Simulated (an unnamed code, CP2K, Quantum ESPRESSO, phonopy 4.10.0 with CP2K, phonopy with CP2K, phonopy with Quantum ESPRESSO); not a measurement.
# KBe3 (Fm-3m): zone-centre modes from displaced atoms, part 3 of 3

Wanted: relaxed cell and Γ modes of KBe3 (Fm-3m), from more than one program.

unnamed code; DFT PBE, scalar-relativistic, plane waves, PAW (first level; the others are named where they enter).

So far, highest optical zone-centre mode (no LO-TO term) (cm⁻¹): step 6 (reference phonons by linear response, PBE) 338; step 9 (from forces to phonons, Quantum ESPRESSO PBE (own cell)) 339.

The structure was built from a prototype and need not be the compound's stable phase.

### 12. Force constants by phonopy, CP2K GFN1-xTB

Level of this step: GFN1-xTB tight binding, periodic (phonopy 4.10.0 with CP2K).

File phonons.py:

```python
import numpy as np
import phonopy

ph = phonopy.load('phonopy_disp.yaml', produce_fc=False, is_nac=False)
f = np.load('forces.npy')
ph.forces = f - f.mean(axis=1, keepdims=True)
ph.produce_force_constants()
ph.symmetrize_force_constants()
ph.run_qpoints([[0, 0, 0]])
print('THz', np.round(ph.qpoints.frequencies[0], 3))
ph.set_irreps([0, 0, 0], degeneracy_tolerance=0.05)
ph.show_irreps()
```

Command:

```bash
$ python phonons.py
```

Log:

```text
THz [-5.426 -5.426 -5.426 -0.796 -0.796 -0.796 -0.     0.     0.     8.945
  8.945  8.945]

-------------------------------
  Irreducible representations
-------------------------------
q-point: [0. 0. 0.]
Point group: m-3m
Point group at q-point: m-3m

Original rotation matrices:

     1         2         3         4         5         6
 --------  --------  --------  --------  --------  --------
  1  0  0  -1  0  0   1  1  1  -1 -1 -1   0  1  0   0 -1  0
  0  1  0   0 -1  0   0  0 -1   0  0  1   1  0  0  -1  0  0
  0  0  1   0  0 -1  -1  0  0   1  0  0  -1 -1 -1   1  1  1

     7         8         9        10        11        12
 --------  --------  --------  --------  --------  --------
  0  0 -1   0  0  1   0  0  1   0  0 -1  -1  0  0   1  0  0
  1  1  1  -1 -1 -1  -1 -1 -1   1  1  1   0 -1  0   0  1  0
  0 -1  0   0  1  0   1  0  0  -1  0  0   1  1  1  -1 -1 -1

    13        14        15        16        17        18
 --------  --------  --------  --------  --------  --------
 -1 -1 -1   1  1  1   0 -1  0   0  1  0   0  0  1   0  0 -1
  0  0  1   0  0 -1  -1  0  0   1  0  0   0  1  0   0 -1  0
  0  1  0   0 -1  0   0  0 -1   0  0  1  -1 -1 -1   1  1  1

    19        20        21        22        23        24
 --------  --------  --------  --------  --------  --------
 -1  0  0   1  0  0  -1 -1 -1   1  1  1   0 -1  0   0  1  0
  0  0 -1   0  0  1   1  0  0  -1  0  0   1  1  1  -1 -1 -1
  0 -1  0   0  1  0   0  0  1   0  0 -1  -1  0  0   1  0  0

    25        26        27        28        29        30
 --------  --------  --------  --------  --------  --------
  1  0  0  -1  0  0   1  1  1  -1 -1 -1   0  1  0   0 -1  0
 -1 -1 -1   1  1  1   0 -1  0   0  1  0   0  0  1   0  0 -1
  0  1  0   0 -1  0   0  0 -1   0  0  1   1  0  0  -1  0  0

    31        32        33        34        35        36
 --------  --------  --------  --------  --------  --------
  0  0 -1   0  0  1  -1 -1 -1   1  1  1   0 -1  0   0  1  0
[...]
37        38        39        40        41        42
 --------  --------  --------  --------  --------  --------
[...]
43        44        45        46        47        48
 --------  --------  --------  --------  --------  --------
[...]
Transformation matrix:

-0.500  0.000 -0.500
 0.000  0.500  0.500
 0.500  0.500  0.000

Rotation matrices after transformation matrix:

     E         i        C4        S4       C4^2       sgh
 --------  --------  --------  --------  --------  --------
[...]
C4        S4       C4^2       sgh       C2        sgd
 --------  --------  --------  --------  --------  --------
[...]
C4^2       sgh       C2        sgd       C3        S6
 --------  --------  --------  --------  --------  --------
[...]
C2        sgd       C3        S6        C4        S4
 --------  --------  --------  --------  --------  --------
[...]
C3        S6        C2        sgd       C3        S6
 --------  --------  --------  --------  --------  --------
[...]
C4        S4        C3        S6        C4        S4
 --------  --------  --------  --------  --------  --------
[...]
0  1  0   0 -1  0   0  0  1   0  0 -1   0  0  1   0  0 -1
  1  0  0  -1  0  0   1  0  0  -1  0  0   0 -1  0   0  1  0

    C3        S6        C2        sgd       C3        S6
 --------  --------  --------  --------  --------  --------
  0 -1  0   0  1  0  -1  0  0   1  0  0   0 -1  0   0  1  0
  0  0  1   0  0 -1   0  0  1   0  0 -1   0  0 -1   0  0  1
 -1  0  0   1  0  0   0  1  0   0 -1  0   1  0  0  -1  0  0

    C2        sgd       C3        S6        C4        S4
 --------  --------  --------  --------  --------  --------
 -1  0  0   1  0  0   0  1  0   0 -1  0   1  0  0  -1  0  0
  0  0 -1   0  0  1   0  0 -1   0  0  1   0  0 -1   0  0  1
  0 -1  0   0  1  0  -1  0  0   1  0  0   0  1  0   0 -1  0

Character table:

  1 (  -5.426): T1u
    ( 3,   0.0) ( 3, 180.0) ( 1,   0.0) ( 1, 180.0) ( 1, 180.0) ( 1,   0.0)
    ( 1,   0.0) ( 1, 180.0) ( 1, 180.0) ( 1,   0.0) ( 1, 180.0) ( 1,   0.0)
    ( 1, 180.0) ( 1,   0.0) ( 1, 180.0) ( 1,   0.0) ( 0,   0.0) ( 0,   0.0)
    ( 1, 180.0) ( 1,   0.0) ( 0,   0.0) ( 0,   0.0) ( 1,   0.0) ( 1, 180.0)
    ( 0,   0.0) ( 0,   0.0) ( 1, 180.0) ( 1,   0.0) ( 0,   0.0) ( 0,   0.0)
    ( 1,   0.0) ( 1, 180.0) ( 0,   0.0) ( 0,   0.0) ( 1,   0.0) ( 1, 180.0)
    ( 0,   0.0) ( 0,   0.0) ( 1, 180.0) ( 1,   0.0) ( 0,   0.0) ( 0,   0.0)
    ( 1, 180.0) ( 1,   0.0) ( 0,   0.0) ( 0,   0.0) ( 1,   0.0) ( 1, 180.0)

  4 (  -0.796): T2g
    ( 3,   0.0) ( 3,   0.0) ( 1, 180.0) ( 1, 180.0) ( 1, 180.0) ( 1, 180.0)
    ( 1, 180.0) ( 1, 180.0) ( 1, 180.0) ( 1, 180.0) ( 1,   0.0) ( 1,   0.0)
    ( 1, 180.0) ( 1, 180.0) ( 1,   0.0) ( 1,   0.0) ( 0,   0.0) ( 0,   0.0)
    ( 1,   0.0) ( 1,   0.0) ( 0,   0.0) ( 0,   0.0) ( 1, 180.0) ( 1, 180.0)
    ( 0,   0.0) ( 0,   0.0) ( 1,   0.0) ( 1,   0.0) ( 0,   0.0) ( 0,   0.0)
    ( 1, 180.0) ( 1, 180.0) ( 0,   0.0) ( 0,   0.0) ( 1, 180.0) ( 1, 180.0)
    ( 0,   0.0) ( 0,   0.0) ( 1,   0.0) ( 1,   0.0) ( 0,   0.0) ( 0,   0.0)
    ( 1,   0.0) ( 1,   0.0) ( 0,   0.0) ( 0,   0.0) ( 1, 180.0) ( 1, 180.0)

  7 (  -0.000): T1u
[...]
10 (   8.945): T1u
    ( 3,   0.0) ( 3, 180.0) ( 1,   0.0) ( 1, 180.0) ( 1, 180.0) ( 1,   0.0)
    ( 1,   0.0) ( 1, 180.0) ( 1, 180.0) ( 1,   0.0) ( 1, 180.0) ( 1,   0.0)
    ( 1, 180.0) ( 1,   0.0) ( 1, 180.0) ( 1,   0.0) ( 0,   0.0) ( 0,   0.0)
    ( 1, 180.0) ( 1,   0.0) ( 0,   0.0) ( 0,   0.0) ( 1,   0.0) ( 1, 180.0)
    ( 0,   0.0) ( 0,   0.0) ( 1, 180.0) ( 1,   0.0) ( 0,   0.0) ( 0,   0.0)
    ( 1,   0.0) ( 1, 180.0) ( 0,   0.0) ( 0,   0.0) ( 1,   0.0) ( 1, 180.0)
    ( 0,   0.0) ( 0,   0.0) ( 1, 180.0) ( 1,   0.0) ( 0,   0.0) ( 0,   0.0)
    ( 1, 180.0) ( 1,   0.0) ( 0,   0.0) ( 0,   0.0) ( 1,   0.0) ( 1, 180.0)
```

Numbers from this step:

```
highest optical zone-centre mode (no LO-TO term) : 298.4 cm⁻¹
lowest optical zone-centre mode                  : -181.0 cm⁻¹
```

No LO-TO term; unit eigenvectors of the mass-weighted matrix. The modes at Γ (shares of kinetic energy by element, %) (negative means imaginary):

```tsv
mode	frequency (cm⁻¹)	symmetry	K %	Be %
1	-181.0	T1u	5	95
2	-181.0	T1u	5	95
3	-181.0	T1u	5	95
4	-26.6	T2g	0	100
5	-26.6	T2g	0	100
6	-26.6	T2g	0	100
7	0.0	T1u	59	41
8	0.0	T1u	59	41
9	0.0	T1u	59	41
10	298.4	T1u	36	64
11	298.4	T1u	36	64
12	298.4	T1u	36	64
```

The highest optical mode goes from 338 cm⁻¹ in the first level to 298 cm⁻¹ in the same cell, which was relaxed with PBE and not with GFN1-xTB.

### 13. Side by side: unnamed-code PBE and CP2K GFN1-xTB

Worked out from the results:

```yaml
root_mean_square_difference: 195.9 cm⁻¹
largest_difference: 280.4 cm⁻¹
```

Optical modes, paired by symmetry label. Frequencies side by side, by row:

```tsv
q (reciprocal lattice)	mode	unnamed-code PBE (cm⁻¹)	CP2K GFN1-xTB (cm⁻¹)
0 0 0	1	-213.4	-26.6
0 0 0	2	-213.4	-26.6
0 0 0	3	-213.4	-26.6
0 0 0	7	99.4	-181
0 0 0	8	99.4	-181
0 0 0	9	99.4	-181
0 0 0	10	337.9	298.4
0 0 0	11	337.9	298.4
0 0 0	12	337.9	298.4
```

The largest difference on the solved modes is 280.4 cm⁻¹, 83 % of the first level's highest frequency, on a mode that goes from 99 to 181i cm⁻¹.

### 14. All levels side by side

Results are set side by side.

Optical modes at the zone centre, no LO-TO term. Levels:

```tsv
level	volume (Å³/atom)	highest (cm⁻¹)	median (cm⁻¹)	lowest optical (cm⁻¹)	imaginary modes	CPU time (s)
unnamed-code PBE	16.64	337.9	99.4	-213.4	3	25.2
Quantum ESPRESSO PBE GBRV ultrasoft 45 (own cell)	16.55	339.4	111.6	-213.1	3	-
CP2K GFN1-xTB	16.64	298.4	-26.6	-181	6	-
```

The highest mode spans 298.4 to 339.4 cm⁻¹ over the rows.

### 15. What came out

| Item | Value |
| --- | --- |
| space group after relaxation | Fm-3m |
| volume per atom | 16.6 Å³ |
| highest and lowest optical mode, unnamed-code PBE | 338 and -213 cm⁻¹ |
| highest and lowest optical mode, Quantum ESPRESSO PBE GBRV ultrasoft 45 (own cell) | 339 and -213 cm⁻¹ |
| highest and lowest optical mode, CP2K GFN1-xTB | 298 and -181 cm⁻¹ |
| highest optical zone-centre mode (no LO-TO term) (first level) | 337.9 cm⁻¹ |

With unnamed-code PBE the optical modes of KBe3 at the zone centre run from 213i to 338 cm⁻¹, so the structure is a saddle point at this level. In the first level's cell, CP2K GFN1-xTB misses unnamed-code PBE by 58 % of its highest frequency (root mean square). Each in its own relaxed cell, Quantum ESPRESSO PBE GBRV ultrasoft 45 misses unnamed-code PBE by 2.1 % of its highest frequency (root mean square). Quantum ESPRESSO PBE GBRV ultrasoft 45 (own cell) and CP2K GFN1-xTB stand 60 % apart by the same measure. Imaginary modes count as negative numbers here; near zero a small change of the force constants moves a frequency far, so these shares overstate differences in soft modes and another measure could rank the levels otherwise. Run on this crystal but set aside and not shown: CP2K PBE DZVP-MOLOPT-SR-GTH (Gaussian sets with semicore s-block shells gave wrong forces in tests; it missed the first level by 4.2 % in the root mean square). Every level has imaginary modes at the zone centre, so this structure is a saddle point. Fitted and semiempirical models are trusted only near the systems that they were fitted to. These are harmonic frequencies at zero temperature: anharmonic shifts and linewidths and thermal expansion are left out. In a metal the frequencies hang on the k mesh and the smearing, most of all near Kohn anomalies. The runs are without spin polarisation, although the cell has an odd electron count or an open d or f shell, so a magnetic state was not tested. The structure is a hypothetical one, built on a prototype. The electrons are smeared by 0.0999611 eV in the forces, which acts like an electron temperature; in a metal or semimetal, modes can move by several per cent with it and with the k mesh.

Measured cost of this study's runs, whether or not they are used above (KBe3, 4 atoms), all on 2 threads of Arm Neoverse V2, shared host:

| program | run | level | k-mesh | cutoff | supercell | runs | wall time |
| --- | --- | --- | --- | --- | --- | --- | --- |
| unnamed code | SCF | PBE | 4×4×4 | 420 eV | – | 1 | 0.47 s |
| unnamed code | cell relaxation | PBE | 8×8×8 | 420 eV | – | 1 | 5.8 s |
| unnamed code | cell relaxation | PBE | 10×10×10 | 420 eV | – | 2 | 2.5 to 3.1 s each |
| unnamed code | DFPT phonons | PBE | 10×10×10 | 420 eV | – | 1 | 13 s |

[Host names and launcher messages were left out of these logs when they were recorded.]

[Logs are printed without paths, hosts, clocks, repeated set-up lines and the standing remarks that a program may print on its own settings, such as how far it seeks lower states.]

[Hosts, paths, dates, database ids (printed as entryN), source tags and the programs' standing remarks are cut or masked in the printed files.]

[This study's Quantum ESPRESSO runs used version 7.5.]
